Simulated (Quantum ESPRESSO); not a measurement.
# Thickness dependence of 1T-HfS2, part 2 of 7

Wanted: polarisability and band edges of 1T-HfS2, layer by layer.

Quantum ESPRESSO 7.5; plane-wave DFT, PBE, GBRV ultrasoft pseudopotentials.

So far. Step 2 (Variable-cell relaxation, 1 layer):  The last row is no step: it is a fresh SCF in the final cell with a new plane-wave basis, -0 meV from the row before.

**3. Self-consistent run, 1 layer: no field**

The zero-field run is the reference. tefield and dipfield are on already, so that all runs share k-points and boundary.

Level of this step: plane-wave DFT, PBE, GBRV ultrasoft pseudopotentials (Quantum ESPRESSO 7.5).

Contents of n1.f0.in:

```
&control
  prefix = 'n1.f0'
  outdir = './out'
  pseudo_dir = './pseudo'
  calculation = 'scf'
  tprnfor = .true.
  tefield = .true.
  dipfield = .true.
/
&system
  ibrav = 0
  nat = 3
  ntyp = 2
  ecutwfc = 40
  ecutrho = 200
  occupations = 'smearing'
  smearing = 'fd'
  degauss = 0.004
  edir = 3
  emaxpos = 0.97
  eopreg = 0.04
  eamp = 0.0
  nbnd = 16
/
&electrons
  conv_thr = 1e-09
  mixing_beta = 0.4
  electron_maxstep = 120
  mixing_mode = 'plain'
/
ATOMIC_SPECIES
  S   32.0600  s_pbe_v1.4.uspp.F.UPF
  Hf  178.4900  hf_pbe_v1.uspp.F.UPF
CELL_PARAMETERS angstrom
  3.62079783000000 0.00000000000000 0.00000000000000
  -1.81039891500000 3.13570290300000 0.00000000000000
  0.00000000000000 0.00000000000000 20.21215919100000
ATOMIC_POSITIONS crystal
  S   0.666666666700 0.333333333300 0.428171663400
  Hf  0.000000000000 0.000000000000 0.500000000000
  S   0.333333333300 0.666666666700 0.571828336600
K_POINTS automatic
  12 12 1 0 0 0
```

Command:

```sh
> OMP_NUM_THREADS=1 mpirun -n 4 pw.x -nk 4 -in n1.f0.in > n1.f0.out
```

Log:

```text
[banner, memory and clock lines left out]
Program PWSCF v.7.5 starts
[citation notice left out]

[...]
bravais-lattice index     =            0
     lattice parameter (alat)  =       6.8423  a.u.
     unit-cell volume          =    1548.6330 (a.u.)^3
     number of atoms/cell      =            3
     number of atomic types    =            2
     number of electrons       =        24.00
     number of Kohn-Sham states=           16
     kinetic-energy cutoff     =      40.0000  Ry
     charge density cutoff     =     200.0000  Ry
     scf convergence threshold =      1.0E-09
     mixing beta               =       0.4000
     number of iterations used =            8  plain     mixing
     Exchange-correlation= SLA  PW   PBE  PBE
                           (   1   4   3   4   0   0   0)

[...]
PseudoPot. # 1 for S  read from file:
     ./pseudo/s_pbe_v1.4.uspp.F.UPF
     Pseudo is Ultrasoft + core correction, Zval =  6.0
     Generated by new atomic code, or converted to UPF format
     Using radial grid of  907 points,  6 beta functions with:
                l(1) =   0
                l(2) =   0
                l(3) =   1
                l(4) =   1
                l(5) =   2
                l(6) =   2
     Q(r) pseudized with  8 coefficients,  rinner =    1.300   1.300   1.300
                                                       1.300   1.300

     PseudoPot. # 2 for Hf read from file:
     ./pseudo/hf_pbe_v1.uspp.F.UPF
     Pseudo is Ultrasoft + core correction, Zval = 12.0
     Generated by new atomic code, or converted to UPF format
     Using radial grid of  921 points,  8 beta functions with:
                l(1) =   0
                l(2) =   0
                l(3) =   0
                l(4) =   1
                l(5) =   1
                l(6) =   2
                l(7) =   2
                l(8) =   3
     Q(r) pseudized with  6 coefficients,  rinner =    1.200   1.200   1.200
                                                       1.200   1.200   1.200
                                                       1.200

     atomic species   valence    mass     pseudopotential
     S                 6.00    32.06000     S ( 1.00)
     Hf               12.00   178.49000     Hf( 1.00)

     No symmetry found

[...]
number of k points=    74  Fermi-Dirac smearing, width (Ry)=  0.0040
[...]
Dense  grid:    74139 G-vectors     FFT dimensions: (  32,  32, 180)

     Smooth grid:    52983 G-vectors     FFT dimensions: (  27,  27, 160)

     Check: negative core charge=   -0.000014

     Initial potential from superposition of free atoms

     starting charge      21.9999, renormalised to      24.0000

     negative rho (up, down):  1.140E-01 0.000E+00

     Adding external electric field

     Computed dipole along edir(3) :
        Dipole                0.0000 Ry au,          0.0000 Debye
        Dipole field          0.0000 Ry au,

        Potential amp.       -0.0000 Ry
        Total length         36.6676 bohr

     Starting wfcs are   21 randomized atomic wfcs

     per-process dynamical memory:    80.7 Mb

     Self-consistent Calculation

     iteration #  1     ecut=    40.00 Ry     beta= 0.40
     Davidson diagonalization with overlap
     ethr =  1.00E-02,  avg # of iterations =  4.7

     negative rho (up, down):  1.101E-01 0.000E+00

     Adding external electric field

     Computed dipole along edir(3) :
        Dipole               -0.0001 Ry au,         -0.0003 Debye
        Dipole field         -0.0000 Ry au,

        Potential amp.        0.0001 Ry
        Total length         36.6676 bohr

     total energy              =    -207.43281747 Ry
     estimated scf accuracy    <       1.07246213 Ry

     iteration #  2     ecut=    40.00 Ry     beta= 0.40
[...]
negative rho (up, down):  1.096E-01 0.000E+00

[...]
Dipole                0.0002 Ry au,          0.0006 Debye
[...]
total energy              =    -207.47667261 Ry
     estimated scf accuracy    <       0.20012483 Ry

     iteration #  3     ecut=    40.00 Ry     beta= 0.40
[...]
negative rho (up, down):  1.102E-01 0.000E+00

[...]
Dipole               -0.0002 Ry au,         -0.0005 Debye
[...]
total energy              =    -207.50434380 Ry
     estimated scf accuracy    <       0.02533689 Ry

     iteration #  4     ecut=    40.00 Ry     beta= 0.40
[...]
negative rho (up, down):  1.111E-01 0.000E+00

[...]
Dipole                0.0009 Ry au,          0.0024 Debye
[...]
total energy              =    -207.50925332 Ry
     estimated scf accuracy    <       0.00568367 Ry

     iteration #  5     ecut=    40.00 Ry     beta= 0.40
[...]
c_bands:  1 eigenvalues not converged
[...]
negative rho (up, down):  1.112E-01 0.000E+00

[...]
Dipole               -0.0029 Ry au,         -0.0074 Debye
[...]
total energy              =    -207.50989839 Ry
     estimated scf accuracy    <       0.00188523 Ry

     iteration #  6     ecut=    40.00 Ry     beta= 0.40
[...]
negative rho (up, down):  1.113E-01 0.000E+00

[...]
Dipole                0.0057 Ry au,          0.0145 Debye
[...]
total energy              =    -207.51040541 Ry
     estimated scf accuracy    <       0.00089227 Ry

[...]
iteration # 10     ecut=    40.00 Ry     beta= 0.40
[...]
negative rho (up, down):  1.114E-01 0.000E+00

[...]
Dipole               -0.0000 Ry au,         -0.0000 Debye
[...]
total energy              =    -207.51050746 Ry
     estimated scf accuracy    <       0.00000008 Ry

     iteration # 11     ecut=    40.00 Ry     beta= 0.40
[...]
negative rho (up, down):  1.114E-01 0.000E+00

[...]
Dipole                0.0000 Ry au,          0.0001 Debye
[...]
total energy              =    -207.51050750 Ry
     estimated scf accuracy    <          9.1E-09 Ry

     iteration # 12     ecut=    40.00 Ry     beta= 0.40
[...]
negative rho (up, down):  1.114E-01 0.000E+00

[...]
Dipole                0.0000 Ry au,          0.0000 Debye
[...]
total energy              =    -207.51050750 Ry
     estimated scf accuracy    <          1.4E-09 Ry

     iteration # 13     ecut=    40.00 Ry     beta= 0.40
[...]
negative rho (up, down):  1.114E-01 0.000E+00

[...]
Dipole               -0.0000 Ry au,         -0.0001 Debye
[...]
End of self-consistent calculation

          k = 0.0000 0.0000 0.0000 (  6521 PWs)   bands (ev):

   -64.3332 -32.9962 -32.8853 -32.8853 -15.2655 -13.8668  -6.5034  -5.0114
    -5.0114  -3.3333  -2.4177  -2.4177  -0.3179  -0.3179   0.3932   2.6315

          k = 0.0000 0.0962 0.0000 (  6548 PWs)   bands (ev):

   -64.3328 -32.9936 -32.8989 -32.8884 -15.1845 -13.8721  -6.4135  -5.1952
    -4.9696  -3.1586  -2.9270  -2.6162  -0.2959  -0.0668   0.5481   2.7754

[...]
the Fermi energy is    -1.8132 ev

!    total energy              =    -207.51050750 Ry
     estimated scf accuracy    <          1.4E-10 Ry
     smearing contrib. (-TS)   =      -0.00000005 Ry
     internal energy E=F+TS    =    -207.51050746 Ry

     The total energy is F=E-TS. E is the sum of the following terms:
     one-electron contribution =    -754.28655076 Ry
     hartree contribution      =     376.53478083 Ry
     xc contribution           =     -92.65315295 Ry
     ewald contribution        =     262.89441543 Ry
     electric field correction =       0.00000000 Ry

     convergence has been achieved in  13 iterations

     negative rho (up, down):  1.114E-01 0.000E+00

     Forces acting on atoms (cartesian axes, Ry/au):

     atom    1 type  1   force =    -0.00000000   -0.00000003   -0.00291575
     atom    2 type  2   force =    -0.00000000    0.00000007    0.00000753
     atom    3 type  1   force =     0.00000000   -0.00000004    0.00290822

     Total force =     0.004118     Total SCF correction =     0.000047

[...]
```

Elapsed: 63 s, on 4 MPI ranks of Arm Neoverse V1, shared host; peak memory 0.88 GiB; 4.2 min of CPU time.

This step gave:

| Property | Result |
| --- | --- |
| free energy | -2823.3243 eV |
| Fermi energy | -1.813 eV |
| dipole along the normal | -2.08e-5 e·Å |
| valence top, on the run's zero | -2.418 eV |
| conduction bottom, on the run's zero | -1.154 eV |
| gap by band count | 1.263 eV |

The run needed 13 iterations to bring the estimated error under 1e-09 Ry; the largest force on any atom, held or free, is 0.07 eV/Å.

**4. Electrostatic potential, 1 layer**

The vacuum level is read from the electrostatic potential (plot_num = 11), averaged over planes.

Contents of n1.f0.pot.in:

```
&inputpp
  prefix = 'n1.f0'
  outdir = './out'
  filplot = 'n1.f0.pot.dat'
  plot_num = 11
/
```

Command:

```sh
> OMP_NUM_THREADS=1 mpirun -n 4 pp.x -in n1.f0.pot.in > n1.f0.pot.out
```

Log:

```text
[banner, memory and clock lines left out]
Program POST-PROC v.7.5 starts

          URL

     ./out/n1.f0.save/

     IMPORTANT: XC functional enforced from input :
     Exchange-correlation= PBE
                           (   1   4   3   4   0   0   0)
     Any further DFT definition will be discarded
     Please, verify this is what you really want

     Check: negative core charge=   -0.000014

     negative rho (up, down):  1.114E-01 0.000E+00

     Adding external electric field

     Computed dipole along edir(3) :
        Dipole               -0.0000 Ry au,         -0.0001 Debye
        Dipole field         -0.0000 Ry au,

        Potential amp.        0.0000 Ry
        Total length         36.6676 bohr

     Calling punch_plot, plot_num =  11

     Adding external electric field

     Computed dipole along edir(3) :
        Dipole               -0.0000 Ry au,         -0.0001 Debye
        Dipole field         -0.0000 Ry au,

        Potential amp.        0.0000 Ry
        Total length         36.6676 bohr

     Writing data to file  n1.f0.pot.dat
     Message from routine chdens:
     namelist plot not found or invalid, exiting
```

Run time: 1.2 s. Hardware: 4 MPI ranks; peak memory 0.15 GiB; 4.4 s of CPU time.

Read from the output:

```
slope of the potential above                                          : 1.54e-5 eV/Å
upper vacuum line continued to the top atoms, over the valence top    : 6.381 eV
slope of the potential below                                          : -1.01e-5 eV/Å
lower vacuum line continued to the bottom atoms, over the valence top : 6.381 eV
vacuum level at the upper face over the valence top of the mesh       : 6.381 eV
vacuum level at the lower face over the valence top of the mesh       : 6.381 eV
```

Electrostatic potential energy of an electron, with the sawtooth; zero at the highest filled level of the SCF mesh. Potential energy, planar mean against z:

| z (Å) | potential energy, planar mean (eV) |
| --- | --- |
| 0.0 | 6.38 |
| 0.5 | 6.38 |
| 1.0 | 6.38 |
| 1.5 | 6.38 |
| 2.0 | 6.38 |
| 2.5 | 6.38 |
| 3.0 | 6.38 |
| 3.5 | 6.38 |
| 4.0 | 6.38 |
| 4.5 | 6.38 |
| 5.0 | 6.38 |
| 5.5 | 6.38 |
| 6.0 | 6.37 |
| 6.5 | 6.34 |
| 7.0 | 6.16 |
| 7.5 | 5.32 |
| 8.0 | 1.29 |
| 8.5 | -7.87 |
| 9.0 | -7.76 |
| 9.5 | -5.22 |
| 10.0 | -4.97 |
| 10.5 | -5.35 |
| 11.0 | -5.87 |
| 11.5 | -9.27 |
| 12.0 | -2.75 |
| 12.5 | 4.30 |
| 13.0 | 5.95 |
| 13.5 | 6.29 |
| 14.0 | 6.36 |
| 14.5 | 6.38 |
| 15.0 | 6.38 |
| 15.5 | 6.38 |
| 16.0 | 6.38 |
| 16.5 | 6.38 |
| 17.0 | 6.38 |
| 17.5 | 6.38 |
| 18.0 | 6.38 |
| 18.5 | 6.38 |
| 19.0 | 6.38 |
| 19.5 | 6.38 |
| 20.0 | 6.38 |

**5. Ground state, 1 layer: field 0.1 V/Å**

eamp is the field in Hartree atomic units (1 a.u. = 51.42 V/Å). With dipfield on, it is the field in the vacuum beside an isolated sheet. The run starts from the density of the one before.

n1.f1.in is the input of step 3 with these lines changed:

```diff
@@ -1,3 +1,3 @@
 &control
-  prefix = 'n1.f0'
+  prefix = 'n1.f1'
   outdir = './out'
@@ -21,3 +21,3 @@
   eopreg = 0.04
-  eamp = 0.0
+  eamp = 0.00194469
   nbnd = 16
@@ -29,2 +29,3 @@
   mixing_mode = 'plain'
+  startingpot = 'file'
 /
```

Command:

```sh
> cp -r out/n1.f0.save out/n1.f1.save
> OMP_NUM_THREADS=1 mpirun -n 4 pw.x -nk 4 -in n1.f1.in > n1.f1.out
```

Log:

```text
[banner, memory and clock lines left out]
Program PWSCF v.7.5 starts
[...]
number of electrons       =        24.00
     number of Kohn-Sham states=           16
     kinetic-energy cutoff     =      40.0000  Ry
     charge density cutoff     =     200.0000  Ry
[...]
number of k points=    74  Fermi-Dirac smearing, width (Ry)=  0.0040
[...]
Dense  grid:    74139 G-vectors     FFT dimensions: (  32,  32, 180)
[...]
The initial density is read from file :
[...]
negative rho (up, down):  1.114E-01 0.000E+00
[...]
Starting wfcs are   21 randomized atomic wfcs
[...]
negative rho (up, down):  1.114E-01 0.000E+00
[...]
estimated scf accuracy    <       0.00541695 Ry
[...]
negative rho (up, down):  1.114E-01 0.000E+00
[...]
estimated scf accuracy    <       0.02578474 Ry
[...]
negative rho (up, down):  1.114E-01 0.000E+00
[...]
estimated scf accuracy    <       0.00009388 Ry
[...]
negative rho (up, down):  1.114E-01 0.000E+00
[...]
estimated scf accuracy    <       0.00003885 Ry
[...]
negative rho (up, down):  1.114E-01 0.000E+00
[...]
estimated scf accuracy    <       0.00000113 Ry
[...]
negative rho (up, down):  1.114E-01 0.000E+00
[...]
estimated scf accuracy    <       0.00000041 Ry
[...]
negative rho (up, down):  1.114E-01 0.000E+00
[...]
estimated scf accuracy    <       0.00000013 Ry
[...]
negative rho (up, down):  1.114E-01 0.000E+00
[...]
estimated scf accuracy    <          1.1E-09 Ry
[...]
negative rho (up, down):  1.114E-01 0.000E+00
[...]
estimated scf accuracy    <       0.00000001 Ry
[...]
negative rho (up, down):  1.114E-01 0.000E+00
[...]
Computed dipole along edir(3) :
        Dipole                0.0559 Ry au,          0.1421 Debye
        Dipole field          0.0005 Ry au,
        E field amplitude [Ha a.u.]:  1.9447E-03
        Potential amp.        0.1094 Ry
        Total length         36.6676 bohr
[...]
the Fermi energy is    -1.7980 ev
!    total energy              =    -207.51061616 Ry
     estimated scf accuracy    <          4.2E-11 Ry
     smearing contrib. (-TS)   =      -0.00000005 Ry
     internal energy E=F+TS    =    -207.51061611 Ry
[...]
one-electron contribution =    -754.28597082 Ry
     hartree contribution      =     376.53425954 Ry
     xc contribution           =     -92.65312822 Ry
     ewald contribution        =     262.89441543 Ry
     electric field correction =      -0.00019204 Ry
     convergence has been achieved in  10 iterations
     negative rho (up, down):  1.114E-01 0.000E+00
[...]
Total force =     0.004578     Total SCF correction =     0.000023
[...]
```

Elapsed: 56 s, on 4 MPI ranks; peak memory 0.77 GiB; 3.7 min of CPU time.

Numbers from this step:

* free energy: -2823.3258 eV
* Fermi energy: -1.798 eV
* dipole along the normal: 0.02958 e·Å
* valence top, on the run's zero: -2.403 eV
* conduction bottom, on the run's zero: -1.139 eV

[end of part 2 of 7]

[Logs are printed without paths, hosts, clocks, repeated set-up lines and the standing remarks that a program may print on its own settings, such as how far it seeks lower states.]

[Hosts, paths, dates, database ids (printed as entryN), source tags and the programs' standing remarks are cut or masked in the printed files.]

[Maps of the electrostatic potential energy from the unnamed code leave out the sawtooth potential of an applied field or a dipole correction, so their vacuum need not be flat; planar profiles and work functions include it.]
